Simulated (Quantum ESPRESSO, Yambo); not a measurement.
Planning a run of Yambo 5.3.0 on GeS (puckered monolayer (GeS type)). The input:

```
optics
bss
bse
em1s
dipoles
rim_cut
rim_w
RandQpts= 3000000
RandGvec= 100 RL
CUTGeo= "slab z"
RandGvecW= 9 RL
Chimod= "HARTREE"
BSKmod= "SEX"
BSEmod= "resonant"
BSSmod= "d"
BSENGexx= 30 Ry
BSENGBlk= 4 Ry
% BSEQptR
 1 | 1 |
%
% BSEBands
 23 | 34 |
%
% BEnRange
 0 | 7 | eV
%
% BDmRange
 0.1 | 0.1 | eV
%
BEnSteps= 141
% BLongDir
 1 | 0 | 0 |
%
% BndsRnXs
 1 | 44 |
%
NGsBlkXs= 4 Ry
% LongDrXs
 1 | 1 | 0 |
%
% KfnQP_E
 1.264 | 1.0 | 1.0 |
%
WRbsWF
```

```sh
OMP_NUM_THREADS=2 mpirun -n 4 yambo -F bse9.in -J bse9 -C bse9 > bse9.log
```

The stored states that it reads are on a 8×8×1 mesh. The cell holds 4 atoms: 2 Ge and 2 S. Cell: a = 4.458 Å, b = 3.664 Å, c = 14.000 Å, α = 90.0°, β = 90.0°, γ = 90.0°. It derives from  ([{'formula': 'GeS', 'spacegroup': 62, 'source': 'prototype of the bulk crystal'}]). Vacuum lies along c.

Q: How long will it take on 4 MPI ranks of Arm Neoverse V2, shared host, and how much memory?

It took 5.4 min; on shared hardware allow 2.7 min to 11 min. Peak host memory was 4.0 GiB.

The kernel grows as the square of the matrix size, and full diagonalisation as its cube.

[Paths, hosts, dates, memory and timing lines, banners, echoed tables and standing remarks are left out of the program output.]

[Logs are printed without paths, hosts, clocks, repeated set-up lines and the standing remarks that a program may print on its own settings, such as how far it seeks lower states.]

[Runs of the session that timed out or met a known fault of the program may be left out.]

[Hosts, paths, dates, database ids (printed as entryN), source tags and the programs' standing remarks are cut or masked in the printed files.]

[This study's Quantum ESPRESSO runs used version 7.5.]
